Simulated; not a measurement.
# 1 ML Cr on Au(111), hcp site, 2 substrate layers: parallel and opposed starts, part 2 of 2

A self-consistent run ends on one state, which hangs on the start. Several orders of 1 ML Cr on Au(111), hcp site, 2 substrate layers are therefore started and their energies compared.

Plane-wave spin-polarised DFT; first run at PBE; each input names its own settings.

So far: Starting point; Coarse relaxation; Relaxation.

## (4) Order 1, typed as ferro +

Level of this step: PBE; plane-wave spin-polarised DFT, collinear, PAW, self-consistent single point; PAW set soft_1.

The first start has every moment pointing the same way.

input.yaml

```yaml
crystal:
  lattice:
    - [2.87792491, -2.9e-07, 0.0]
    - [-1.4389622, 2.49235622, 0.0]
    - [0.0, 0.0, 18.50201]
  atoms:
    - { symbol: Au, position: [0.0, 0.0, 0.36915662] }
    - { symbol: Au, position: [0.66666667, 0.33333333, 0.50703555] }
    - { symbol: Cr, position: [0.0, 0.0, 0.62914882], spin: 2.5 }
magnetization:
  spin_polarized: true
kpoints:
  mp_grid: { grid: [16, 16, 1] }
hamiltonian:
  xc: pbe
  pseudopotentials: { kind: paw, paw: { folder: soft_1 } }
scf:
  occupations: { method: fermi_dirac, width: 0.05 }
  lower_state_search: "off"
checkpoint:
  write: ground.run
  compress: false
  write_wavefunctions: false
  write_every: 100000
```

Run with:

```sh
$ dft run input.yaml --threads 4 --pin off --max-ram 8192MiB --backend cpu --events-out ev --progress --plain --runs-dir out
```

Numbers of over 12 decimals in the logs are rounded to 6 here.

Output:

```text
[...]
Crystal: 3 atoms, lattice volume = 132.711 Å³
Basis set: ecut = 420 eV, 2605 PW (Γ)
Bands: 33, of which v1, the nominal top of the filled ones, is band 26 counted from 1 (25 counted from 0)
Symmetry: 6 space group operations
[...]
k-points: 30 of 256 (time reversal used)
[...]
Starting moments: Σ|m| = 2.5 μB on 1 of 3 sites
[...]
SCF iter   1: F=—  HF=-29679.240031 eV  |F-HF|=—  |Δ(HF+E_count)|=         —  Δρ=5.56e-2 (↑5.56e-2 ↓2.48e-2)  dr2=7.50e0  dr2_m=6.15e-1  M=2.270 μB ∫|m|=2.310 μB  β_m=0.30  ethr=3.10e-3  ⟨swp⟩=7.8  Hψ=8746  notcnv=0
[...]
SCF iter  15: F=-29678.122070 eV  HF=-29678.122070 eV  |F-HF|=7.61e-8  |Δ(HF+E_count)|=   4.47e-7  Δρ=6.23e-6 (↑6.23e-6 ↓4.73e-6)  dr2=3.25e-8  dr2_m=2.65e-8  M=4.136 μB ∫|m|=4.200 μB  ethr=1.92e-10  ⟨swp⟩=2.7  Hψ=6309  notcnv=0
SCF 1 converged in 15 iterations: F = -29678.122070 eV  dr2 = 3.25e-8
[...]
SCF converged after 15 iterations
Magnetization: 4.1361 μB (28.0680 up, 23.9320 down)
Absolute magnetization: 4.2019 μB (∫|ρ↑−ρ↓|, with the PAW one-centre terms)
[...]
Per-site moments (μB) at R_I (Å): [(-0.00431645, 1.187144), (0.089091, 1.156872), (3.562920, 1.156872)]
Free energy (F): -29678.122070 eV
[...]
Internal energy: -29678.104773 eV  (E = F + TS)
E sigma→0 (E₀):  -29678.113422 eV
Entropy (-TS):   -0.017296 eV (-5.765 meV/atom)
Fermi energy:    3.995002 eV
[...]
```

Wall time 7.4 s (4 threads of Arm Neoverse V2, shared host); peak memory 0.48 GiB; 28 s of CPU time.

Site moment by atom:

```tsv
atom	site moment (μB)
Au1	0.00
Au2	0.09
Cr3	3.56
```

The run ends ferromagnetic, with moments up to 3.56 μB.

## (5) Start 2: antiferro q=(0,1/2,0) +−

Wavevectors q are in fractions of the reciprocal vectors of the first cell as typed.

Opposed moments come next; the k mesh has the same density, so that energies compare.

The cell is doubled to 6 atoms to hold this order.

input.yaml, the sections that differ from step 4:

```yaml
crystal:
  lattice:
    - [2.87792491, -2.9e-07, 0.0]
    - [-2.8779244, 4.98471244, 0.0]
    - [0.0, 0.0, 18.50201]
  atoms:
    - { symbol: Au, position: [0.0, 0.0, 0.36915662] }
    - { symbol: Au, position: [0.0, 0.5, 0.36915662] }
    - { symbol: Au, position: [0.66666667, 0.166666665, 0.50703555] }
    - { symbol: Au, position: [0.66666667, 0.666666665, 0.50703555] }
    - { symbol: Cr, position: [0.0, 0.0, 0.62914882], spin: 2.5 }
    - { symbol: Cr, position: [0.0, 0.5, 0.62914882], spin: -2.5 }
kpoints:
  mp_grid: { grid: [16, 8, 1] }
# magnetization, hamiltonian, scf, checkpoint: as in step 4
```

Output:

```text
[...]
Crystal: 6 atoms, lattice volume = 265.423 Å³
Basis set: ecut = 420 eV, 5213 PW (Γ)
Bands: 66, of which v1, the nominal top of the filled ones, is band 52 counted from 1 (51 counted from 0)
Symmetry: 2 space group operations
[...]
k-points: 41 of 128 (time reversal used)
[...]
Starting moments: Σ|m| = 5 μB on 2 of 6 sites
Starting magnetic order: antiferromagnet; a translation exchanges its spin sublattices: spin-degenerate at every k-point
[...]
SCF iter   1: F=—  HF=-59359.106155 eV  |F-HF|=—  |Δ(HF+E_count)|=         —  Δρ=3.88e-2 (↑3.88e-2 ↓3.88e-2)  dr2=1.42e1  dr2_m=6.13e-1  M=0.000 μB ∫|m|=5.056 μB  β_m=1.00  ethr=3.10e-3  ⟨swp⟩=7.0  Hψ=10690  notcnv=0  defer=36
[...]
SCF iter  14: F=-59357.055740 eV  HF=-59357.055740 eV  |F-HF|=1.88e-9  |Δ(HF+E_count)|=   1.19e-7  Δρ=9.35e-7 (↑9.35e-7 ↓9.34e-7)  dr2=4.62e-9  dr2_m=1.58e-9  M=0.000 μB ∫|m|=8.243 μB  ethr=9.62e-11  ⟨swp⟩=2.3  Hψ=5034  notcnv=0
SCF 1 converged in 14 iterations: F = -59357.055740 eV  dr2 = 4.62e-9
[...]
SCF converged after 14 iterations
Magnetization: 0.0000 μB (52.0000 up, 52.0000 down)
Absolute magnetization: 8.2530 μB (∫|ρ↑−ρ↓|, with the PAW one-centre terms)
[...]
Per-site moments (μB) at R_I (Å): [(0.000943596, 1.187144), (-0.000943596, 1.187144), (0.029024, 1.156872), (-0.029024, 1.156872), (3.635913, 1.156872), (-3.635913, 1.156872)]
Free energy (F): -59357.055740 eV
[...]
Internal energy: -59357.026249 eV  (E = F + TS)
E sigma→0 (E₀):  -59357.040995 eV
Entropy (-TS):   -0.029491 eV (-4.915 meV/atom)
Fermi energy:    3.944618 eV
[...]
```

It took 15 s on 4 threads; peak memory 1.1 GiB.

Site moment by atom:

```tsv
atom	site moment (μB)
Au1	0.00
Au2	0.00
Au3	0.03
Au4	-0.03
Cr5	3.64
Cr6	-3.64
```

The run ends antiferromagnetic, with moments up to 3.64 μB, 135 meV an atom below the first run in free energy.

## (6) Ranking

Lowest of the starts tried; no proof of the ground state. Ranking, by row:

```tsv
typed order	final state	order kept	energy over the lowest (meV an atom)	energy (meV a magnetic atom)	largest moment (μB)	net moment (μB a cell)	atoms
antiferro q=(0,1/2,0) +-	antiferromagnetic	yes	0	0	3.636	0	6
ferro +	ferromagnetic	yes	135.3	405.8	3.563	4.136	3
```

## (7) What came out

```
lowest state found                : antiferromagnetic (typed antiferro q=(0,1/2,0) +−)
largest site moment in that state : 3.64 μB
net moment a cell in that state   : 0 μB
next state                        : ferromagnetic, 406 meV a magnetic atom higher
```

Of the runs that finished, the antiferromagnetic state from the start «antiferro q=(0,1/2,0) +−» lies lowest, with moments up to 3.64 μB, 406 meV a magnetic atom below the next, a ferromagnetic state. The moments on Cr change by no more than 3 % between the orders, so they keep their size. A coupling run on the lowest state with moments reads a negative rotation (-88 meV a cell at q = (0.33, -0.33, 0.00) of its cell, a point of a coarse mesh), so another order, collinear or not, may lie lower; for orders in the ranking the self-consistent energies outweigh this reading.

**Limits.** Only free energies at a smearing of 0.05 eV are compared; with states at the Fermi level the differences shift at zero width. Only 2 distinct end states were reached, which is no proof of the ground state: further patterns and wavevectors are not in the ranking. The program's own search for lower states was off in the run that this rests on.

[Logs and program files are shortened in this print: banners, set-up blocks, solver, clock and traceback lines can be left out without a mark of their own.]

[Logs are printed without paths, hosts, clocks, repeated set-up lines and the standing remarks that a program may print on its own settings, such as how far it seeks lower states.]

[Hosts, paths, dates, database ids (printed as entryN), source tags and the programs' standing remarks are cut or masked in the printed files.]

[Where a cell is said to come from a database of computed structures, the database is the Materials Project.]
